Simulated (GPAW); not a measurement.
# 1T-PdTe2 monolayer: work function by functional and basis, part 2 of 2

How far do functional and basis move the work function of 1T-PdTe2 monolayer?

GPAW 26.7.0; GPAW, PAW setups; layer in a repeated cell with vacuum, relaxation of atoms and in-plane cell (the session's first sound run).

So far, upper work function (eV): step 3 (plane waves, PBE) 4.53; step 5 (revPBE) 4.43; step 6 (LDA) 4.80; step 7 (GPAW, PAW setups) 4.77; step 8 (RPBE) 4.43.

## 9. Real-space grid: mode = "fd"

Level of this step: GPAW, PAW setups; slab in vacuum (GPAW).

A real-space grid is a second complete basis, so it checks the plane-wave result.

File run.py:

```python
import json
import numpy as np
from ase import Atoms
from gpaw import GPAW

slab = Atoms(
    ['Te', 'Pd', 'Te'],
    positions=[
        [2.00882, 1.15979, 8.00000],
        [-0.00000, -0.00000, 9.38036],
        [-0.00000, 2.31959, 10.76072]],
    cell=[[4.01765, 0.0, 0.0], [-2.00882, 3.47938, 0.0], [0.0, 0.0, 18.7607]],
    pbc=[True, True, False])

slab.calc = GPAW(mode='fd', h=0.18, xc='PBE', kpts={'size': (9, 9, 1), 'gamma': True},
                 occupations={'name': 'fermi-dirac', 'width': 0.05}, nbands='160%',
                 convergence={'density': 1e-05}, maxiter=200,
                 poissonsolver={'dipolelayer': 'xy'},
                 symmetry={'tolerance': 1e-3}, txt='slab.txt')
result = {}
energy = slab.get_potential_energy()
fermi = slab.calc.get_fermi_level()
v = slab.calc.get_electrostatic_potential().mean((0, 1)) - fermi
n = slab.calc.get_pseudo_density().mean((0, 1))
L = slab.cell[2, 2]
z = np.arange(len(v)) * L / len(v)
low, high = slab.positions[:, 2].min(), slab.positions[:, 2].max()
below, above = np.interp([low - 5.8, high + 5.8], z, v)
slopes = [np.interp(x, z, np.gradient(v, z)) for x in (low - 5.8, high + 5.8)]
eps = np.array([[slab.calc.get_eigenvalues(k, s) for k in range(len(slab.calc.get_ibz_k_points()))]
                for s in range(slab.calc.get_number_of_spins())]) - fermi
top, bottom = eps[eps < 0].max(), eps[eps > 0].min()
dipole = slab.get_dipole_moment()[2]
print(f'energy {energy:.4f} eV, Fermi level {fermi:.4f} eV, dipole {dipole:.5f} e A')
print(f'potential 5.8 A off the faces, from the Fermi level: lower {below:.4f} eV, upper {above:.4f} eV')
print(f'slope of the potential there: lower {slopes[0]:.5f}, upper {slopes[1]:.5f} eV/A')
print(f'nearest levels on the mesh: {top:.4f} and {bottom:.4f} eV')
print('magnetic moment', round(slab.get_magnetic_moment(), 3))
result.update(energy=energy, fermi=fermi, dipole=dipole, below=below, above=above, slopes=slopes, edges=[top, bottom],
              z=z.tolist(), v=v.tolist(), n=n.tolist(), positions=slab.positions.tolist(),
              forces=slab.get_forces(apply_constraint=False).tolist(), moments=slab.get_magnetic_moments().tolist())
json.dump(result, open('result.json', 'w'))
```

On the command line:

```
OMP_NUM_THREADS=1 OPENBLAS_NUM_THREADS=1 python run.py
```

The program printed:

```text
energy -11.0474 eV, Fermi level -4.5347 eV, dipole 0.00029 e A
potential 5.8 A off the faces, from the Fermi level: lower 4.5362 eV, upper 4.5332 eV
slope of the potential there: lower -0.00004, upper 0.00004 eV/A
nearest levels on the mesh: -0.0872 and 0.1531 eV
magnetic moment 0.0
```

Elapsed: 1.7 min, on 1 thread of Arm Neoverse V2, shared host; peak memory 0.51 GiB.

Numbers from this step:

```yaml
dipole_along_the_normal: 2.94e-4 e·Å
levels_nearest_the_fermi_level_on_the_mesh: -0.08721, 0.1531 eV from the Fermi level
upper_work_function: 4.533 eV
lower_work_function: 4.536 eV
```

The upper face's work function is 4.533 eV, against 4.531 eV in the first plane-wave PBE run at this geometry.

## 10. Atomic orbitals: mode = "lcao"

Atom-centred orbitals end a few angstrom from the surface, which tests how much the density's tail matters.

Changes to run.py since step 9:

```diff
@@ -14,4 +14,4 @@
 
-slab.calc = GPAW(mode='fd', h=0.18, xc='PBE', kpts={'size': (9, 9, 1), 'gamma': True},
-                 occupations={'name': 'fermi-dirac', 'width': 0.05}, nbands='160%',
+slab.calc = GPAW(mode='lcao', basis='dzp', h=0.18, xc='PBE', kpts={'size': (9, 9, 1), 'gamma': True},
+                 occupations={'name': 'fermi-dirac', 'width': 0.05}, nbands='120%',
                  convergence={'density': 1e-05}, maxiter=200,
```

The program printed:

```text
energy -9.8248 eV, Fermi level -4.5534 eV, dipole 0.00029 e A
potential 5.8 A off the faces, from the Fermi level: lower 4.5549 eV, upper 4.5519 eV
slope of the potential there: lower -0.00000, upper 0.00000 eV/A
nearest levels on the mesh: -0.0640 and 0.1289 eV
magnetic moment 0.0
```

It took 50 s on 1 thread; peak memory 0.31 GiB.

This step gave:

```
levels nearest the Fermi level on the mesh : -0.06403, 0.1289 eV from the Fermi level
upper work function                        : 4.552 eV
lower work function                        : 4.555 eV
```

Electrostatic potential energy of an electron (without an applied field's), less the Fermi level, planar mean against z:

| z (Å) | electrostatic potential energy of an electron (without an applied field's), less the Fermi level, planar mean (eV) |
| --- | --- |
| 0.0 | 4.55 |
| 0.5 | 4.55 |
| 1.0 | 4.55 |
| 1.5 | 4.55 |
| 2.0 | 4.55 |
| 2.5 | 4.55 |
| 3.0 | 4.55 |
| 3.5 | 4.55 |
| 4.0 | 4.55 |
| 4.5 | 4.55 |
| 5.0 | 4.54 |
| 5.5 | 4.51 |
| 6.0 | 4.35 |
| 6.5 | 3.74 |
| 7.0 | 1.35 |
| 7.5 | -6.39 |
| 8.0 | -15.6 |
| 8.5 | -8.69 |
| 9.0 | -8.01 |
| 9.5 | -10.6 |
| 10.0 | -6.59 |
| 10.5 | -13.0 |
| 11.0 | -12.6 |
| 11.5 | -1.73 |
| 12.0 | 2.88 |
| 12.5 | 4.13 |
| 13.0 | 4.45 |
| 13.5 | 4.53 |
| 14.0 | 4.55 |
| 14.5 | 4.55 |
| 15.0 | 4.55 |
| 15.5 | 4.55 |
| 16.0 | 4.55 |
| 16.5 | 4.55 |
| 17.0 | 4.55 |
| 17.5 | 4.55 |
| 18.0 | 4.55 |
| 18.5 | 4.55 |

The upper face's work function is 4.552 eV, against 4.531 eV in the first plane-wave PBE run at this geometry.

## 11. Cost and result by level

Times are for 1 thread of Arm Neoverse V2, shared host. The series side by side:

| no. | run | upper work function (eV) | lower work function (eV) | time | memory (GiB) |
| --- | --- | --- | --- | --- | --- |
| 1 | pw | 4.531 | 4.534 | 26 s | 0.21 |
| 2 | vdW DF2 | 4.941 | 4.944 | 33 s | 0.39 |
| 3 | revPBE | 4.425 | 4.428 | 26 s | 0.21 |
| 4 | LDA | 4.798 | 4.801 | 26 s | 0.2 |
| 5 | optPBE vdW | 4.775 | 4.778 | 37 s | 0.39 |
| 6 | RPBE | 4.427 | 4.430 | 26 s | 0.21 |
| 7 | fd | 4.533 | 4.536 | 1.7 min | 0.51 |
| 8 | lcao | 4.552 | 4.555 | 50 s | 0.31 |

## 12. Side by side

Results and costs are gathered.

This step: comparison of work functions, dipole and cost (GPAW 26.7.0).

Ladder, by row:

| step | code | work function, upper (eV) | work function, lower (eV) | dipole (e Å) | wall time (s) | peak memory (GiB) | threads |
| --- | --- | --- | --- | --- | --- | --- | --- |
| pw | GPAW | 4.531 | 4.534 | -2.40e-4 | 26.34 | 0.21 | 1 |
| vdW-DF2 | GPAW | 4.941 | 4.944 | -2.38e-4 | 32.78 | 0.39 | 1 |
| revPBE | GPAW | 4.425 | 4.428 | -2.39e-4 | 26.24 | 0.21 | 1 |
| LDA | GPAW | 4.798 | 4.801 | -2.48e-4 | 25.5 | 0.2 | 1 |
| optPBE-vdW | GPAW | 4.775 | 4.778 | -2.39e-4 | 36.88 | 0.39 | 1 |
| RPBE | GPAW | 4.427 | 4.43 | -2.38e-4 | 26.32 | 0.21 | 1 |
| fd | GPAW | 4.533 | 4.536 | 2.94e-4 | 101.2 | 0.51 | 1 |
| lcao | GPAW | 4.552 | 4.555 | 2.94e-4 | 49.6 | 0.31 | 1 |

## 13. What came out

* work function, both faces: 4.53 eV
* dipole along the normal: -2.4e-4 e Å, near the numerical noise

**Reading.** With plane waves and PBE the work function is 4.53 eV on the upper face and 4.53 eV on the lower. Over the sound runs of the table the upper face's work function spans 4.425 (revPBE) to 4.941 eV (vdW-DF2). The small printed dipole stands for a step of 3.1 meV from the lower to the upper face, and the probes find -3.0 meV; values this small are near the numerical noise of both. The layer's cell and atoms come from the relaxation; spin-orbit coupling and temperature are left out.

[Logs are printed without paths, hosts, clocks, repeated set-up lines and the standing remarks that a program may print on its own settings, such as how far it seeks lower states.]

[Hosts, paths, dates, database ids (printed as entryN), source tags and the programs' standing remarks are cut or masked in the printed files.]
